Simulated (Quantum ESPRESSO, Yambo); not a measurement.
# Excitons of GaN (honeycomb monolayer): kernels and approximations, part 2 of 4

Wanted: excitons and ε₂ of GaN (honeycomb monolayer), with cost.

Quantum ESPRESSO 7.5 and Yambo 5.3.0; PBE and many-body steps on it, plane waves. Known limits of the many-body steps: not at the basis limit; exchange with frozen shells missing; no spin-orbit coupling; bindings not settled in the k mesh.

So far. Step 4 (Screening and self-energy, 9×9×1 mesh, 67 bands …): The gap on the mesh goes from 2.17 eV to 3.89 eV, a correction of +1.72 eV. Step 5 (Excitons): The lowest state lies at 2.550 eV, 1.368 eV under the direct gap.

### Step 6. Levels from G0W0

This step: Bethe-Salpeter equation on PBE with G0W0 levels, plane waves, norm-conserving pseudopotentials.

The input, bse3.in:

```
optics
bss
bse
em1s
dipoles
rim_cut
rim_w
RandQpts= 3000000
RandGvec= 100 RL
CUTGeo= "slab z"
RandGvecW= 9 RL
Chimod= "HARTREE"
BSKmod= "SEX"
BSEmod= "resonant"
BSSmod= "d"
BSENGexx= 30 Ry
BSENGBlk= 6 Ry
% BSEQptR
 1 | 1 |
%
% BSEBands
 7 | 10 |
%
% BEnRange
 0 | 7 | eV
%
% BDmRange
 0.1 | 0.1 | eV
%
BEnSteps= 141
% BLongDir
 1 | 0 | 0 |
%
% BndsRnXs
 1 | 36 |
%
NGsBlkXs= 6 Ry
% LongDrXs
 1 | 1 | 0 |
%
KfnQPdb= "E < ./gw1/ndb.QP"
WRbsWF
```

Started as:

```sh
OMP_NUM_THREADS=1 mpirun -n 8 yambo -F bse3.in -J bse3,bse2_W -C bse3 > bse3.log
```

What it wrote:

```text
 Yambo, version 5.3.0

 [02] CORE Variables Setup
 =========================

  [... cell, symmetries and grids as in the set-up ...]

  [02.05] Energies & Occupations
  ==============================

  [X] === General ===
  [X] Electronic Temperature                        :  0.000000  0.000000 [eV K]
  [X] Bosonic    Temperature                        :  0.000000  0.000000 [eV K]
  [X] Finite Temperature mode                       : no
  [X] El. density                                   :  0.14382E+24 [cm-3]
  [X] Fermi Level                                   : -2.450325 [eV]

  [X] === Gaps and Widths ===
  [X] Conduction Band Min                           :  2.174299 [eV]
  [X] Valence Band Max                              :  0.000000 [eV]
  [X] Filled Bands                                  :   9
  [X] Empty Bands                                   :   10   67
  [X] Direct Gap                                    :  2.507032 [eV]
  [X] Direct Gap localized at k                     :  1
  [X] Indirect Gap                                  :  2.174299 [eV]
  [X] Indirect Gap between kpts                     :  12   1
  [X] Last valence band width                       :  1.345554 [eV]
  [X] 1st conduction band width                     :  3.094316 [eV]

 [03] Transferred momenta grid and indexing
 ==========================================

 IBZ Q-points                                      :  12
 BZ  Q-points                                      :   81

 K/Q-points units:
 rlu = crystal or reduced units; cc = cartesian coordinates; iku = interal k-units

 Q [ 1]         [rlu]:  0.000000  0.000000  0.000000
 Q [ 2]         [rlu]: -0.34085E-17  0.11111       0.0000
 Q [ 3]         [rlu]: -0.68169E-17  0.22222       0.0000
[...]

 [12] Game Over & Game summary
[key lines of the parts left out:]
```

Numbers from this step:

```
transitions in the window                                      : 243
direct gap of the transition levels                            : 3.918 eV
lowest state                                                   : 2.578 eV
first strong exciton (over a fiftieth of the strongest listed) : 2.578 eV
binding of the lowest state below the direct gap               : 1.340 eV
```

The lowest state lies at 2.578 eV, 1.340 eV under the direct gap.

### Step 7. Triplet (no exchange term)

This step: Bethe-Salpeter equation on PBE with a scissors shift, plane waves, norm-conserving pseudopotentials.

bse4.in, as its differences from bse3.in of step 6:

```diff
@@ -15,3 +15,3 @@
 BSSmod= "d"
-BSENGexx= 30 Ry
+BSENGexx= 1 RL
 BSENGBlk= 6 Ry
@@ -40,3 +40,5 @@
 %
-KfnQPdb= "E < ./gw1/ndb.QP"
+% KfnQP_E
+ 1.411 | 1.0 | 1.0 |
+%
 WRbsWF
```

Started as:

```sh
OMP_NUM_THREADS=1 mpirun -n 8 yambo -F bse4.in -J bse4,bse2_W -C bse4 > bse4.log
```

What it wrote:

```text
 Yambo, version 5.3.0

 [02] CORE Variables Setup
 =========================

  [... cell, symmetries and grids as in the set-up ...]

  [02.05] Energies & Occupations
  ==============================

  [X] === General ===
  [X] Electronic Temperature                        :  0.000000  0.000000 [eV K]
  [X] Bosonic    Temperature                        :  0.000000  0.000000 [eV K]
  [X] Finite Temperature mode                       : no
  [X] El. density                                   :  0.14382E+24 [cm-3]
  [X] Fermi Level                                   : -2.450325 [eV]

  [X] === Gaps and Widths ===
  [X] Conduction Band Min                           :  2.174299 [eV]
  [X] Valence Band Max                              :  0.000000 [eV]
  [X] Filled Bands                                  :   9
  [X] Empty Bands                                   :   10   67
  [X] Direct Gap                                    :  2.507032 [eV]
  [X] Direct Gap localized at k                     :  1
  [X] Indirect Gap                                  :  2.174299 [eV]
  [X] Indirect Gap between kpts                     :  12   1
  [X] Last valence band width                       :  1.345554 [eV]
  [X] 1st conduction band width                     :  3.094316 [eV]

 [03] Transferred momenta grid and indexing
 ==========================================

 IBZ Q-points                                      :  12
 BZ  Q-points                                      :   81

 K/Q-points units:
 rlu = crystal or reduced units; cc = cartesian coordinates; iku = interal k-units

 Q [ 1]         [rlu]:  0.000000  0.000000  0.000000
 Q [ 2]         [rlu]: -0.34085E-17  0.11111       0.0000
 Q [ 3]         [rlu]: -0.68169E-17  0.22222       0.0000
[...]

 [12] Game Over & Game summary
[key lines of the parts left out:]
```

The lowest triplet lies at 2.479 eV; without spin-orbit coupling triplets are dark, so no spectrum is read.

### Step 8. Beyond Tamm-Dancoff

bse5.in, as its differences from bse4.in of step 7:

```diff
@@ -13,5 +13,5 @@
 BSKmod= "SEX"
-BSEmod= "resonant"
+BSEmod= "coupling"
 BSSmod= "d"
-BSENGexx= 1 RL
+BSENGexx= 30 Ry
 BSENGBlk= 6 Ry
```

Started as:

```sh
OMP_NUM_THREADS=1 mpirun -n 8 yambo -F bse5.in -J bse5,bse2_W -C bse5 > bse5.log
```

What it wrote:

```text
 Yambo, version 5.3.0

 [02] CORE Variables Setup
 =========================

  [... cell, symmetries and grids as in the set-up ...]

  [02.05] Energies & Occupations
  ==============================

  [X] === General ===
  [X] Electronic Temperature                        :  0.000000  0.000000 [eV K]
  [X] Bosonic    Temperature                        :  0.000000  0.000000 [eV K]
  [X] Finite Temperature mode                       : no
  [X] El. density                                   :  0.14382E+24 [cm-3]
[...]

 [12] Game Over & Game summary
[key lines of the parts left out:]
```

Numbers from this step:

| Property | Result |
| --- | --- |
| transitions in the window | 243 |
| direct gap of the transition levels | 3.918 eV |
| lowest state | 2.551 eV |
| first strong exciton (over a fiftieth of the strongest listed) | 2.551 eV |
| binding of the lowest state below the direct gap | 1.367 eV |

The lowest state lies at 2.551 eV, 1.367 eV under the direct gap.

The Im polarisability of the sheet has structure finer than the step of the table below, so its rows give means over 0.2 eV, whole bins alone (the curve runs from 0 to 7 eV). Peaks (eV: height): BSE 2.55: 8.56, 3.45: 4.94, 4.30: 14.7, 6.50: 2.87; no electron-hole interaction 3.90: 3.78, 4.85: 4.96, 6.65: 10.2.

Sheet polarisability (bohr); field along x; broadening 0.1 eV; transition window only. Limits: finite bands, cutoff and mesh; exchange with frozen shells missing; no spin-orbit coupling; exciton not shown settled in the k mesh. Im polarisability of the sheet against photon energy; means over each step:

```
photon energy (eV)      BSE  no electron-hole interaction
               0.2  0.00695                       0.00158
               0.4   0.0143                       0.00318
               0.6   0.0225                       0.00486
               0.8   0.0322                       0.00663
               1.0   0.0444                       0.00854
               1.2   0.0606                        0.0107
               1.4   0.0839                        0.0130
               1.6    0.120                        0.0158
               1.8    0.185                        0.0190
               2.0    0.324                        0.0229
               2.2    0.741                        0.0279
               2.4     3.12                        0.0342
               2.6     6.21                        0.0428
               2.8     1.54                        0.0553
               3.0    0.739                        0.0750
               3.2    0.998                         0.110
               3.4     3.49                         0.187
               3.6     2.43                         0.433
               3.8     1.10                          1.92
               4.0     1.82                          2.46
               4.2     7.75                         0.630
               4.4     10.2                         0.442
               4.6     2.57                         0.827
               4.8     2.42                          3.43
               5.0     1.58                          2.33
               5.2    0.861                         0.633
               5.4    0.690                         0.479
               5.6    0.382                         0.838
               5.8    0.394                         0.660
               6.0    0.403                          1.01
               6.2    0.439                          2.68
               6.4     1.54                          5.46
               6.6     1.80                          9.71
               6.8    0.516                          5.14
```

### Step 9. Finite momentum (q 2)

bse6.in, as its differences from bse5.in of step 8:

```diff
@@ -13,3 +13,3 @@
 BSKmod= "SEX"
-BSEmod= "coupling"
+BSEmod= "resonant"
 BSSmod= "d"
@@ -18,6 +18,6 @@
 % BSEQptR
- 1 | 1 |
+ 2 | 2 |
 %
 % BSEBands
- 7 | 10 |
+ 8 | 10 |
 %
```

Started as:

```sh
OMP_NUM_THREADS=1 mpirun -n 8 yambo -F bse6.in -J bse6,bse2_W -C bse6 > bse6.log
```

What it wrote:

```text
 Yambo, version 5.3.0

 [02] CORE Variables Setup
 =========================

  [... cell, symmetries and grids as in the set-up ...]

  [02.05] Energies & Occupations
  ==============================

  [X] === General ===
  [X] Electronic Temperature                        :  0.000000  0.000000 [eV K]
  [X] Bosonic    Temperature                        :  0.000000  0.000000 [eV K]
  [X] Finite Temperature mode                       : no
  [X] El. density                                   :  0.14382E+24 [cm-3]
[...]

 [12] Game Over & Game summary
[key lines of the parts left out:]
```

This step gave:

```
transitions in the window                                      : 162
lowest state                                                   : 2.775 eV
first strong exciton (over a fiftieth of the strongest listed) : 3.322 eV
```

The lowest state lies at 2.775 eV.

### Step 10. Finite momentum (q 3)

bse7.in, as its differences from bse6.in of step 9:

```diff
@@ -18,3 +18,3 @@
 % BSEQptR
- 2 | 2 |
+ 3 | 3 |
 %
```

Started as:

```sh
OMP_NUM_THREADS=1 mpirun -n 8 yambo -F bse7.in -J bse7,bse2_W -C bse7 > bse7.log
```

What it wrote:

```text
 Yambo, version 5.3.0

 [02] CORE Variables Setup
 =========================

  [... cell, symmetries and grids as in the set-up ...]

  [02.05] Energies & Occupations
  ==============================

  [X] === General ===
  [X] Electronic Temperature                        :  0.000000  0.000000 [eV K]
  [X] Bosonic    Temperature                        :  0.000000  0.000000 [eV K]
  [X] Finite Temperature mode                       : no
  [X] El. density                                   :  0.14382E+24 [cm-3]
[...]

 [12] Game Over & Game summary
[key lines of the parts left out:]
```

This step gave:

```
transitions in the window                                      : 162
lowest state                                                   : 3.243 eV
first strong exciton (over a fiftieth of the strongest listed) : 4.134 eV
```

The lowest state lies at 3.243 eV.

The Im polarisability of the sheet has structure finer than the step of the table below, so its rows give means over 0.2 eV, whole bins alone (the curve runs from 0 to 7 eV). Peaks (eV: height): BSE 5.95: 1.22, 6.45: 2.30, 6.80: 2.15; no electron-hole interaction 5.70: 0.816.

Sheet polarisability (bohr); longitudinal response along q; broadening 0.1 eV; transition window only; momentum transfer q number 3. Limits: finite bands, cutoff and mesh; exchange with frozen shells missing; no spin-orbit coupling; exciton not shown settled in the k mesh. Im polarisability of the sheet against photon energy; means over each step:

```
photon energy (eV)      BSE  no electron-hole interaction
               0.2  0.00458                       0.00353
               0.4  0.00488                       0.00373
               0.6  0.00521                       0.00394
               0.8  0.00558                       0.00418
               1.0  0.00599                       0.00444
               1.2  0.00645                       0.00472
               1.4  0.00697                       0.00503
               1.6  0.00756                       0.00538
               1.8  0.00823                       0.00576
               2.0  0.00900                       0.00619
               2.2  0.00990                       0.00667
               2.4   0.0110                       0.00722
               2.6   0.0122                       0.00783
               2.8   0.0138                       0.00854
               3.0   0.0157                       0.00935
               3.2   0.0183                        0.0103
               3.4   0.0218                        0.0114
               3.6   0.0275                        0.0128
               3.8   0.0396                        0.0144
               4.0   0.0908                        0.0164
               4.2    0.165                        0.0191
               4.4   0.0947                        0.0226
               4.6    0.117                        0.0276
               4.8    0.318                        0.0357
               5.0    0.550                        0.0514
               5.2    0.524                         0.100
               5.4    0.445                         0.251
               5.6    0.735                         0.493
               5.8    0.918                         0.580
               6.0     1.08                         0.217
               6.2     1.33                         0.227
               6.4     2.13                         0.392
               6.6     1.58                         0.697
               6.8     1.95                         0.714
```

(Continued in part 3 of 4.)

[Paths, hosts, dates, memory and timing lines, banners, echoed tables and standing remarks are left out of the program output.]

[Logs are printed without paths, hosts, clocks, repeated set-up lines and the standing remarks that a program may print on its own settings, such as how far it seeks lower states.]

[Runs of the session that timed out or met a known fault of the program may be left out.]

[Hosts, paths, dates, database ids (printed as entryN), source tags and the programs' standing remarks are cut or masked in the printed files.]
